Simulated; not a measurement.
## SiSnP2N6: complex band structure

Aim: relax a made-up compound, SiSnP2N6, and see how good a tunnel barrier it would be. It is built by putting Sn for part of the Si in the SiPN3 structure of space group P2_1, with the volume rescaled by atomic radii. The parent structure comes from the Materials Project.

Calculated with an electronic-structure code; LDA DFT, plane waves, PAW files, in the first sound run; inputs show where later runs differ.

The structure was built from a prototype and need not be the compound's stable phase.

## (1) The starting structure

The cell holds 10 atoms: 1 Si, 1 Sn, 2 P and 6 N. Its edges and angles: a = 5.396 Å, b = 4.803 Å, c = 5.413 Å, α = 90.0°, β = 119.7°, γ = 90.0°. It derives from SiPN3. Sn for part of the Si in the SiPN3 structure of space group P2_1.

As a file:

```
Si Sn P N
1.0
     5.39560    0.00000    0.00000
     0.00000    4.80311    0.00000
    -2.68436    0.00000    4.70055
Si Sn P N
1 1 2 6
Direct
  0.32537 0.50373 0.32393
  0.67463 0.00373 0.67607
  0.99393 0.49540 0.66562
  0.00607 0.99540 0.33438
  0.33246 0.85855 0.42719
  0.91546 0.84226 0.56933
  0.66754 0.35855 0.57281
  0.08454 0.34226 0.43067
  0.76919 0.93327 0.01676
  0.23081 0.43327 0.98324
```

## (2) Relaxing the new crystal

The substituted atoms don't fit the parent's cell, so cell and atoms relax together. A small smearing keeps the run stable in case the gap closes on the way.

File input.yaml:

```yaml
crystal:
  lattice:
    - [5.3956018081, 0.0, 0.0]
    - [0.0, 4.8031128301, 0.0]
    - [-2.6843645543, 0.0, 4.7005513011]
  atoms:
    - { symbol: Si, position: [0.325365, 0.503728, 0.323925] }
    - { symbol: Sn, position: [0.674635, 0.003728, 0.676075] }
    - { symbol: P, position: [0.993926, 0.495395, 0.66562] }
    - { symbol: P, position: [0.006074, 0.995395, 0.33438] }
    - { symbol: "N", position: [0.332458, 0.858547, 0.427186] }
    - { symbol: "N", position: [0.91546, 0.842258, 0.569334] }
    - { symbol: "N", position: [0.667542, 0.358547, 0.572814] }
    - { symbol: "N", position: [0.08454, 0.342258, 0.430666] }
    - { symbol: "N", position: [0.769192, 0.933272, 0.016764] }
    - { symbol: "N", position: [0.230808, 0.433272, 0.983236] }
kpoints:
  mp_grid: { grid: [6, 4, 6] }
scf:
  occupations: { method: gaussian, width: 0.03 }
hamiltonian:
  xc: lda
output:
  forces: true
  stress: true
relax:
  f_tol: 0.02
  max_steps: 60
  cell: {}
```

The run is started by

```
dft run input.yaml --threads 2 --pin off --max-ram 4096MiB --backend cpu --events-out ev --progress --plain --runs-dir out
```

Numbers of over 12 decimals in the logs are rounded to 6 here.

Log:

```text
Engine: dft, x86_64-unknown-linux-gnu
Pseudopotentials: kind: paw
Pseudopotential: Si, paw, valence charge 4, recommended cutoff 420 eV (normal), Si.paw
Pseudopotential: Sn, paw, valence charge 14, recommended cutoff 420 eV (normal), Sn.paw
Pseudopotential: P, paw, valence charge 5, recommended cutoff 420 eV (normal), P.paw
Pseudopotential: N, paw, valence charge 5, recommended cutoff 420 eV (normal), N.paw
Functional definition: SPW92
  exchange = slater_x
  correlation = pw_c
Crystal: 10 atoms, lattice volume = 121.818 Å³
Basis set: ecut = 420 eV, 2367 PW (Γ)
Bands: 39, of which v1, the nominal top of the filled ones, is band 29 counted from 1 (28 counted from 0)
Symmetry: 1 space group operations
Space group: P1 (ITA 1), of the structure as read, at distance tolerance 5.0e-5 Å
k-points: 76 of 144 (time reversal used)
Non-local potential: Si, projectors of the file, l = 0: 2, l = 1: 2, l = 2: 2
Non-local potential: Sn, projectors of the file, l = 0: 2, l = 1: 2, l = 2: 2, l = 3: 2
Non-local potential: P, projectors of the file, l = 0: 2, l = 1: 2, l = 2: 2
Non-local potential: N, projectors of the file, l = 0: 2, l = 1: 2, l = 2: 1
PAW form: soft (Blöchl's): semilocal exchange-correlation on the pseudo side does not see the compensation charge
PAW frozen core: Si, regenerated for the run's functional, and the local potential with it (the file was generated under x = pbe(κ = 0.804, μ = 0.219515), c = pbe(β = 0.066725))
PAW frozen core: Sn, regenerated for the run's functional, and the local potential with it (the file was generated under x = pbe(κ = 0.804, μ = 0.219515), c = pbe(β = 0.066725))
PAW frozen core: P, regenerated for the run's functional, and the local potential with it (the file was generated under x = pbe(κ = 0.804, μ = 0.219515), c = pbe(β = 0.066725))
PAW frozen core: N, regenerated for the run's functional, and the local potential with it (the file was generated under x = pbe(κ = 0.804, μ = 0.219515), c = pbe(β = 0.066725))
PAW one-centre angular grid: Si, 110 points (default); XC on 64 Gauss nodes
PAW one-centre angular grid: Sn, 590 points (default); XC on 64 Gauss nodes
PAW one-centre angular grid: P, 110 points (default); XC on 64 Gauss nodes
PAW one-centre angular grid: N, 110 points (default); XC on 64 Gauss nodes
Initial density: superposition of atomic densities (neutral atoms: chi_scale 0, normalization atom), corrected by the library's trained network
Initial wavefunctions: pseudopotential atomic-orbital guess
Functional: x = slater, c = lda
SCF iter   1: F=—  HF=-10183.932850 eV  |F-HF|=—  |Δ(HF+E_count)|=         —  Δρ=1.10e-2  dr2=1.40e-1  ethr=1.77e-3  ⟨swp⟩=9.9  Hψ=18698  notcnv=0  defer=60
preconditioner: auto → Resta (q_TF=auto, 2.411 Å⁻¹)  ε∞=3.6  [insulator: Δε(μ)=3.846 eV  Ē_g=15.984 eV  σ=0.030 eV  W_gap=1.00  n_scr=26 (ndim 8)  ℏωp=25.6 eV  f_vac=0.086  D(μ)=0.00/eV (n_scr^D=0)  ε∞_Penn≈3.6]
SCF iter   2: F=—  HF=-10183.893377 eV  |F-HF|=—  |Δ(HF+E_count)|=   3.95e-2  Δρ=3.98e-3  dr2=1.21e-2  ethr=2.42e-4  ⟨swp⟩=2.8  Hψ=5265  notcnv=0  defer=298
SCF iter   3: F=—  HF=-10183.890227 eV  |F-HF|=—  |Δ(HF+E_count)|=   3.15e-3  Δρ=1.66e-3  dr2=3.06e-3  ethr=2.09e-5  ⟨swp⟩=2.8  Hψ=4999  notcnv=0  defer=298
SCF iter   4: F=—  HF=-10183.889489 eV  |F-HF|=—  |Δ(HF+E_count)|=   7.37e-4  Δρ=4.73e-4  dr2=3.44e-4  ethr=5.27e-6  ⟨swp⟩=2.5  Hψ=4082  notcnv=0  defer=298
SCF iter   5: F=—  HF=-10183.889454 eV  |F-HF|=—  |Δ(HF+E_count)|=   3.49e-5  Δρ=2.00e-4  dr2=5.83e-5  ethr=5.93e-7  ⟨swp⟩=2.1  Hψ=4291  notcnv=0  defer=298
SCF iter   6: F=—  HF=-10183.889456 eV  |F-HF|=—  |Δ(HF+E_count)|=   1.90e-6  Δρ=6.78e-5  dr2=7.09e-6  ethr=1.01e-7  ⟨swp⟩=2.8  Hψ=5086  notcnv=0  defer=298
SCF iter   7: F=—  HF=-10183.889457 eV  |F-HF|=—  |Δ(HF+E_count)|=   7.53e-7  Δρ=2.07e-5  dr2=5.50e-7  ethr=1.22e-8  ⟨swp⟩=2.6  Hψ=5200  notcnv=0  defer=298
SCF iter   8: F=—  HF=-10183.889457 eV  |F-HF|=—  |Δ(HF+E_count)|=   8.17e-8  Δρ=1.09e-5  dr2=1.35e-7  ethr=1.72e-10  ⟨swp⟩=6.4  Hψ=11967  notcnv=0
SCF iter   9: F=-10183.889457 eV  HF=-10183.889457 eV  |F-HF|=1.76e-9  |Δ(HF+E_count)|=   2.38e-9  Δρ=1.93e-6  dr2=4.80e-9  ethr=1.72e-10  ⟨swp⟩=5.7  Hψ=10571  notcnv=0
SCF 1 converged in 9 iterations: F = -10183.889457 eV  dr2 = 4.80e-9
  greatest PAW one-centre occupation: 0.996 electrons in one spin orbital (limit 2), on the Sn atom at site 1 (counted from 0), in its partial waves of l = 2
relax step   1: F+E_penalty+E_count = -10183.88945711 eV  Δ(F+E_penalty+E_count) = +0.000e0 eV  max|allowed force component| = 1.385e1 eV/Å  Δτ_max = 0.0000 Å  P = +12.776 GPa  Ω = 121.818 Å³  (9 SCF iters, dr2 threshold 1.00e-7 eV, accepted)
Crystal: 10 atoms, lattice volume = 126.332 Å³
Basis set: ecut = 420 eV, 2459 PW (Γ)
Initial density: handed on by an earlier stage of this run
Initial wavefunctions: those handed on with the density
iter 1 solved again at ethr=1.62e-3 eV; its pass at ethr=3.10e-3 eV (dr2=9.42e-1 eV) is discarded
SCF iter   1: F=—  HF=-10187.396282 eV  |F-HF|=—  |Δ(HF+E_count)|=         —  Δρ=2.70e-2  dr2=9.46e-1  ethr=1.62e-3  ⟨swp⟩=1.9  Hψ=19756  notcnv=0
preconditioner: auto → Resta (q_TF=auto, 2.396 Å⁻¹)  ε∞=3.6  [insulator: Δε(μ)=3.699 eV  Ē_g=15.719 eV  σ=0.030 eV  W_gap=1.00  n_scr=26 (ndim 8)  ℏωp=25.2 eV  f_vac=0.085  D(μ)=0.00/eV (n_scr^D=0)  ε∞_Penn≈3.6]
SCF iter   2: F=—  HF=-10187.119133 eV  |F-HF|=—  |Δ(HF+E_count)|=   2.77e-1  Δρ=1.15e-2  dr2=1.34e-1  ethr=1.62e-3  ⟨swp⟩=3.1  Hψ=5379  notcnv=0
SCF iter   3: F=—  HF=-10187.076613 eV  |F-HF|=—  |Δ(HF+E_count)|=   4.25e-2  Δρ=4.62e-3  dr2=2.32e-2  ethr=2.31e-4  ⟨swp⟩=3.4  Hψ=5937  notcnv=0  defer=42
SCF iter   4: F=—  HF=-10187.071140 eV  |F-HF|=—  |Δ(HF+E_count)|=   5.47e-3  Δρ=1.31e-3  dr2=1.82e-3  ethr=4.01e-5  ⟨swp⟩=2.5  Hψ=5446  notcnv=0  defer=284
SCF iter   5: F=—  HF=-10187.070814 eV  |F-HF|=—  |Δ(HF+E_count)|=   3.26e-4  Δρ=4.56e-4  dr2=2.58e-4  ethr=3.14e-6  ⟨swp⟩=3.3  Hψ=4981  notcnv=0  defer=284
SCF iter   6: F=—  HF=-10187.070779 eV  |F-HF|=—  |Δ(HF+E_count)|=   3.54e-5  Δρ=1.34e-4  dr2=2.57e-5  ethr=4.45e-7  ⟨swp⟩=2.1  Hψ=3996  notcnv=0  defer=284
SCF iter   7: F=—  HF=-10187.070780 eV  |F-HF|=—  |Δ(HF+E_count)|=   1.08e-6  Δρ=5.55e-5  dr2=4.16e-6  ethr=4.43e-8  ⟨swp⟩=2.4  Hψ=4586  notcnv=0  defer=286
SCF iter   8: F=-10187.070780 eV  HF=-10187.070780 eV  |F-HF|=3.09e-7  |Δ(HF+E_count)|=   3.54e-7  Δρ=2.26e-5  dr2=7.40e-7  ethr=1.72e-9  ⟨swp⟩=6.0  Hψ=11207  notcnv=0
SCF 2 converged in 8 iterations: F = -10187.070780 eV  dr2 = 7.40e-7
[...]
relax step   9: F+E_penalty+E_count = -10187.91074784 eV  Δ(F+E_penalty+E_count) = -2.851e-3 eV  max|allowed force component| = 4.714e-2 eV/Å  Δτ_max = 0.0149 Å  P = -0.028 GPa  Ω = 119.838 Å³  energy of the carried Pulay correction = +8.839e-3 eV  (6 SCF iters, dr2 threshold 7.04e-7 eV, accepted)
relax step  10: F+E_penalty+E_count = -10187.91242199 eV  Δ(F+E_penalty+E_count) = -1.674e-3 eV  max|allowed force component| = 4.882e-2 eV/Å  Δτ_max = 0.0232 Å  P = +0.061 GPa  Ω = 119.746 Å³  energy of the carried Pulay correction = +9.254e-3 eV  (7 SCF iters, dr2 threshold 1.39e-7 eV, accepted)
relax step  11: F+E_penalty+E_count = -10187.91326546 eV  Δ(F+E_penalty+E_count) = -8.435e-4 eV  max|allowed force component| = 6.730e-2 eV/Å  Δτ_max = 0.0249 Å  P = -0.000 GPa  Ω = 119.674 Å³  energy of the carried Pulay correction = +9.574e-3 eV  (7 SCF iters, dr2 threshold 1.49e-7 eV, accepted)
relax step  12: F+E_penalty+E_count = -10187.91368950 eV  Δ(F+E_penalty+E_count) = -4.240e-4 eV  max|allowed force component| = 3.997e-2 eV/Å  Δτ_max = 0.0147 Å  P = -0.011 GPa  Ω = 119.653 Å³  energy of the carried Pulay correction = +9.670e-3 eV  (6 SCF iters, dr2 threshold 2.83e-7 eV, accepted)
relax step  13: F+E_penalty+E_count = -10187.91381605 eV  Δ(F+E_penalty+E_count) = -1.266e-4 eV  max|allowed force component| = 2.390e-2 eV/Å  Δτ_max = 0.0033 Å  P = +0.005 GPa  Ω = 119.648 Å³  energy of the carried Pulay correction = +9.692e-3 eV  (5 SCF iters, dr2 threshold 9.99e-8 eV, accepted)
relax step  14: F+E_penalty+E_count = -10187.91382346 eV  Δ(F+E_penalty+E_count) = -7.409e-6 eV  max|allowed force component| = 4.827e-3 eV/Å  Δτ_max = 0.0017 Å  P = -0.022 GPa  Ω = 119.656 Å³  energy of the carried Pulay correction = +9.659e-3 eV  (5 SCF iters, dr2 threshold 3.57e-8 eV, accepted)
relax step  15: F+E_penalty+E_count = -10187.91192639 eV  Δ(F+E_penalty+E_count) = +1.897e-3 eV  max|allowed force component| = 4.520e-3 eV/Å  Δτ_max = 0.0000 Å  P = -0.150 GPa  Ω = 119.656 Å³  stress off target by 3.80e-1 GPa  SCF on the basis re-selected at this cell (its energy is not comparable with the rows above)  (7 SCF iters)
relax step  16: F+E_penalty+E_count = -10187.91308973 eV  Δ(F+E_penalty+E_count) = -1.163e-3 eV  max|allowed force component| = 3.511e-2 eV/Å  Δτ_max = 0.0160 Å  P = +0.014 GPa  Ω = 119.468 Å³  energy of the carried Pulay correction = +7.473e-4 eV  (6 SCF iters, dr2 threshold 3.62e-7 eV, accepted)
relax step  17: F+E_penalty+E_count = -10187.91320191 eV  Δ(F+E_penalty+E_count) = -1.122e-4 eV  max|allowed force component| = 9.891e-3 eV/Å  Δτ_max = 0.0039 Å  P = +0.013 GPa  Ω = 119.466 Å³  energy of the carried Pulay correction = +7.529e-4 eV  (5 SCF iters, dr2 threshold 7.70e-8 eV, accepted)
iter 1 solved again at ethr=4.84e-7 eV; its pass at ethr=3.10e-3 eV (dr2=2.81e-4 eV) is discarded
SCF iter   1: F=—  HF=-10187.912468 eV  |F-HF|=—  |Δ(HF+E_count)|=         —  Δρ=2.75e-5  dr2=1.54e-7  ethr=4.84e-7  ⟨swp⟩=4.7  Hψ=26809  notcnv=0
eigensolver tolerance schedule: the retry pair's looser diagonalisation over-reported the residual by 1817.87 of it (diagonalisation noise at 0.40 of the residual, at the tolerance the schedule requests for it); recorded, not acted on — ethr = c·dr2/N_el stays at c = 1.0e-1
preconditioner: auto → Resta (q_TF=auto, 2.419 Å⁻¹)  ε∞=3.6  [insulator: Δε(μ)=2.337 eV  Ē_g=16.049 eV  σ=0.030 eV  W_gap=1.00  n_scr=26 (ndim 8)  ℏωp=25.9 eV  f_vac=0.061  D(μ)=0.00/eV (n_scr^D=0)  ε∞_Penn≈3.6]
SCF iter   2: F=—  HF=-10187.912470 eV  |F-HF|=—  |Δ(HF+E_count)|=   1.67e-6  Δρ=1.41e-5  dr2=4.18e-8  ethr=2.66e-10  ⟨swp⟩=3.6  Hψ=6611  notcnv=0
SCF iter   3: F=—  HF=-10187.912470 eV  |F-HF|=—  |Δ(HF+E_count)|=   3.96e-8  Δρ=3.11e-6  dr2=7.82e-9  ethr=7.21e-11  ⟨swp⟩=2.5  Hψ=4640  notcnv=0
SCF iter   4: F=—  HF=-10187.912470 eV  |F-HF|=—  |Δ(HF+E_count)|=  2.29e-10  Δρ=8.05e-7  dr2=9.88e-10  ethr=1.35e-11  ⟨swp⟩=2.0  Hψ=4010  notcnv=0
SCF iter   5: F=—  HF=-10187.912470 eV  |F-HF|=—  |Δ(HF+E_count)|=  1.09e-11  Δρ=4.19e-7  dr2=2.42e-10  ethr=1.70e-12  ⟨swp⟩=2.1  Hψ=4243  notcnv=0
SCF iter   6: F=-10187.912470 eV  HF=-10187.912470 eV  |F-HF|=2.00e-11  |Δ(HF+E_count)|=  2.73e-11  Δρ=1.41e-7  dr2=2.57e-11  ethr=1.00e-12  ⟨swp⟩=5.2  Hψ=10433  notcnv=0
SCF 18 converged in 6 iterations: F = -10187.912470 eV  dr2 = 2.57e-11
relax step  18: F+E_penalty+E_count = -10187.91246962 eV  Δ(F+E_penalty+E_count) = +7.323e-4 eV  max|allowed force component| = 9.970e-3 eV/Å  Δτ_max = 0.0000 Å  P = +0.009 GPa  Ω = 119.466 Å³  stress off target by 3.60e-2 GPa  SCF on the basis re-selected at this cell (its energy is not comparable with the rows above)  (6 SCF iters)
basis re-selected at this cell: Δ(F+E_penalty+E_count) = +7.323e-4 eV, ΔP = -0.004 GPa vs the last step (what re-selecting the basis moved, of the pressure what is left beyond the Pulay correction that the steps carried, after the strain that the cell walked since its last selection, with what the two solves' SCF thresholds leave and, on support functions, any second-order correction that the steps lacked; it is no m [...]
SCF converged after 6 iterations
Free energy (F): -10187.912470 eV
Harris-Foulkes:  -10187.912470 eV  (|F-HF|=2.00e-11)
Internal energy: -10187.912470 eV  (E = F + TS)
E sigma→0 (E₀):  -10187.912470 eV
Fermi energy:    8.870540 eV
--- Per-component energies (eV) ---
  E_band       = -128.513840
  E_kinetic    = 1194.568640
  E_local      = -2984.861084  (includes V_loc(G=0)·N_el)
  E_nonlocal   = 347.724361
  E_hartree    = 1278.137697
  E_xc         = -918.304665
  E_vxc        = -731.346749  (∫ρ·V_xc dr)
  E_paw        = -6280.663025  (= ΣΔE_a)
  E_vpaw       = -510.875001  (= ΣTr[D̂ρ^β])
  E_aug_tail   = 0.000592  (compensation charges beyond the density's cutoff)
  E_ewald      = -2825.739182
  E_core_change = 1.224196  (= ΣΔE_core)
  E_smearing   = -0.000000  (= −TS)
  E_closure    = 0.000000  (closes the sum)
  Σ components = -10187.912470   (vs F -10187.912470, Δ=0.00e0)
--- Forces (eV/Å), atoms counted from 1 ---
  atom   1  Si     0.00915620    -0.00981974    -0.00093687
  atom   2  Sn     0.00386633     0.00481645     0.00264789
  atom   3  P     -0.00996948    -0.00193041    -0.00081721
  atom   4  P     -0.00327233    -0.00237457    -0.00213275
  atom   5  N     -0.00725226    -0.00043216    -0.00433646
  atom   6  N      0.00405525     0.00298915     0.00111864
  atom   7  N     -0.00049217     0.00647457    -0.00363968
  atom   8  N      0.00085901    -0.00361206     0.00000240
  atom   9  N     -0.00002431     0.00083756     0.00497982
  atom  10  N      0.00307503     0.00307229     0.00311709
  max |Σ_I F_I| component: 2.11e-5 eV/Å
--- Stress (GPa, compression-positive) ---
        0.003564       0.022167      -0.005326
        0.022167       0.010063      -0.011862
       -0.005326      -0.011862       0.012672
  P = ⅓ Tr σ = 0.0088 GPa (0.088 kbar)
--- Relaxed structure (16 steps of the walk, 16 accepted, 2 SCFs on fresh bases) ---
  F+E_penalty+E_count = -10187.91246962 eV   max|allowed force component| = 9.970e-3 eV/Å   (the final SCF, on the basis selected at the relaxed cell)
  cell:  # Å, volume = 119.4658 Å³
    - [5.390031, -0.025619, -0.045564]
    - [-0.022806, 4.735783, -0.171479]
    - [-2.721287, -0.155072, 4.709359]
  atoms:
    - { symbol: Si, position: [0.307999, 0.499530, 0.297136] }
    - { symbol: Sn, position: [0.713267, 0.042751, 0.724573] }
    - { symbol: P, position: [0.987206, 0.503498, 0.640060] }
    - { symbol: P, position: [0.031772, 0.984869, 0.360004] }
    - { symbol: N, position: [0.322786, 0.854093, 0.389208] }
    - { symbol: N, position: [0.994690, 0.843916, 0.613316] }
    - { symbol: N, position: [0.651681, 0.387311, 0.490489] }
    - { symbol: N, position: [0.131168, 0.334072, 0.463059] }
    - { symbol: N, position: [0.741131, 0.917823, 0.072250] }
    - { symbol: N, position: [0.118300, 0.398536, 0.949906] }
```

Wall time 87 s (2 threads of AMD EPYC 9R45, shared host); peak memory 0.64 GiB.

Step by step:

| step | energy less that of the first step (eV) | largest force component (eV/Å) | pressure (GPa) | volume (Å³) |
| --- | --- | --- | --- | --- |
| 1 | 0.0000 | 13.8460 | 12.78 | 121.82 |
| 2 | -3.1813 | 2.5828 | -3.36 | 126.33 |
| 3 | -3.6478 | 0.9283 | -1.76 | 123.97 |
| 4 | -3.8838 | 0.5776 | 0.18 | 120.91 |
| 5 | -3.9330 | 1.1021 | -0.72 | 119.25 |
| 6 | -3.9871 | 0.4856 | 0.46 | 119.92 |
| 7 | -4.0074 | 0.2038 | 0.33 | 119.78 |
| 8 | -4.0184 | 0.1062 | -0.27 | 120.00 |
| 9 | -4.0213 | 0.0471 | -0.03 | 119.84 |
| 10 | -4.0230 | 0.0488 | 0.06 | 119.75 |
| 11 | -4.0238 | 0.0673 | 0.00 | 119.67 |
| 12 | -4.0242 | 0.0400 | -0.01 | 119.65 |
| 13 | -4.0244 | 0.0239 | 0.01 | 119.65 |
| 14 | -4.0244 | 0.0048 | -0.02 | 119.66 |
| 15* | -4.0225 | 0.0045 | -0.15 | 119.66 |
| 16 | -4.0236 | 0.0351 | 0.01 | 119.47 |
| 17 | -4.0237 | 0.0099 | 0.01 | 119.47 |
| 18* | -4.0230 | 0.0100 | 0.01 | 119.47 |

Relaxation steps marked * repeat the geometry before them on a plane-wave basis chosen anew for their cell, so energy and pressure can jump there.

| cell as run | before | after | change |
| --- | --- | --- | --- |
| a (Å) | 5.396 | 5.390 | -0.1 % |
| b (Å) | 4.803 | 4.739 | -1.3 % |
| c (Å) | 5.413 | 5.441 | +0.5 % |
| α (°) | 90.00 | 93.29 | +3.7 % |
| β (°) | 119.73 | 120.48 | +0.6 % |
| γ (°) | 90.00 | 90.53 | +0.6 % |
| volume (Å³/atom) | 12.18 | 11.95 | -1.9 % |

The atoms that moved most (Å, as changes of fractional coordinates times the final cell):

| atom | dx | dy | dz | length |
| --- | --- | --- | --- | --- |
| N10 | -0.515 | -0.156 | -0.146 | 0.558 |
| N7 | 0.138 | 0.149 | -0.392 | 0.441 |
| N9 | -0.302 | -0.081 | 0.265 | 0.410 |
| N6 | 0.307 | -0.001 | 0.203 | 0.368 |
| Sn2 | 0.075 | 0.176 | 0.220 | 0.292 |
| N8 | 0.163 | -0.045 | 0.152 | 0.228 |
| N5 | 0.051 | -0.015 | -0.178 | 0.186 |
| P4 | 0.069 | -0.054 | 0.121 | 0.150 |

Final coordinates:

```xyz
10
Lattice="5.3900 -0.0256 -0.0456 -0.0228 4.7358 -0.1715 -2.7213 -0.1551 4.7094" Properties=species:S:1:pos:R:3 pbc="T T T"
Si    0.8401    2.3117    1.2996
Sn    1.8718    0.0718    3.3724
P     3.5678    2.2599    2.8830
P    -0.8309    4.6075    1.5251
N     0.6612    3.9762    1.6718
N     3.6732    3.8760    2.6983
N     2.1690    1.7415    2.2138
N    -0.5607    1.5069    2.1174
N     3.7772    4.3164    0.1491
N    -1.9564    1.7370    4.3997
```

Numbers from this step:

```yaml
free_energy: -10187.9125 eV
fermi_energy: 8.871 eV
pressure: 0.008766 GPa
```

The largest force component on a free atom ends at 0.0100 eV/Å.

(Part 1 of 3 ends here.)

[Logs are printed without paths, hosts, clocks, repeated set-up lines and the standing remarks that a program may print on its own settings, such as how far it seeks lower states.]

[Hosts, paths, dates, database ids (printed as entryN), source tags and the programs' standing remarks are cut or masked in the printed files.]
